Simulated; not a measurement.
In doubt: masses and optical values from hybrid runs of this build are listed as unsure, which bears on the screening that GW takes from such a start.

Rows from a G0W0 calculation on BN (honeycomb monolayer) (G0W0 on HSE06, plane waves, PAW; 12×12×1 mesh, 154 empty bands, screening to 66 eV), in eV. Spin-orbit coupling is left out.

| row | k | band | start | Σx | Σc at the solution | Vxc |
| --- | --- | --- | --- | --- | --- | --- |
| A | (0.333, 0.333, 0.000) | c2 | 6.988 | -2.360 | -2.975 | -6.164 |
| B | Γ | v1 | -8.196 | -23.587 | 2.982 | -20.143 |
| C | Γ | c1 | -0.909 | -1.206 | -1.449 | -3.201 |
| D | Γ | c2 | -0.143 | -0.397 | -0.674 | -1.307 |
| E | (0.333, 0.333, 0.000) | v1 | -6.595 | -20.633 | 2.184 | -17.882 |
| F | (0.333, 0.333, 0.000) | c1 | -0.522 | -5.818 | -3.439 | -10.603 |

**Question.** Give the quasiparticle energies and the shift of each level.

The quasiparticle equation reads E = start + Σx + Σc(E) − Vxc.

| row | E (eV) | shift (eV) |
| --- | --- | --- |
| A | 7.816 | +0.828 |
| B | -8.658 | −0.462 |
| C | -0.363 | +0.545 |
| D | 0.093 | +0.236 |
| E | -7.162 | −0.567 |
| F | 0.823 | +1.345 |

The gap over the computed points goes from 5.69 eV to 6.80 eV.

Limits: not at the basis limit; coarse mesh for a sheet.

Wall times in the study that this comes from, which may hold more runs than are used here (BN, 2 atoms), all on 1 × NVIDIA H100 80GB HBM3 (shared by up to 6 runs) with 3 threads of AMD EPYC 7R13 (Zen 3), shared host:

| run | level | k-mesh | cutoff | empty bands | screening cutoff | frequencies | runs | wall time |
| --- | --- | --- | --- | --- | --- | --- | --- | --- |
| cell relaxation | PBE | 12×12×1 | 420 eV | – | – | – | 1 | 18 s |
| SCF and bands | PBE | 9×9×1 | 420 eV | – | – | – | 1 | 13 s |
| G0W0 | PBE | 3×3×1 to 18×18×1 | 420 eV | 54 to 610 | 33 eV to 165 eV | contour deformation; plasmon pole | 9 | 6.4 to 80 s each |
| SCF and bands | HSE06 | 9×9×1 | 420 eV | – | – | – | 1 | 19 s |
| SCF and bands | r2SCAN | 12×12×1 | 500 eV | – | – | – | 1 | 8.7 s |
| G0W0 | HSE06 | 12×12×1 | 420 eV | 154 | 66 eV | contour deformation | 1 | 64 s |
| G0W0 (altered settings) | PBE | 6×6×1 to 9×9×1 | 420 eV | 2 to 106 | 66 eV to 80 eV | contour deformation | 2 | 8.1 to 10 s each |
| SCF and optical response | PBE | 24×24×1 | 420 eV | – | – | – | 1 | 15 s |
| SCF and bands | PBE0 | 9×9×1 | 420 eV | – | – | – | 1 | 14 s |

[Runs of the session that timed out or met a known fault of the program may be left out.]

[Cells called generated may have been cut or substituted from an entry of the Crystallography Open Database or the Materials Project.]

[Hosts, paths, dates, database ids (printed as entryN), source tags and the programs' standing remarks are cut or masked in the printed files.]
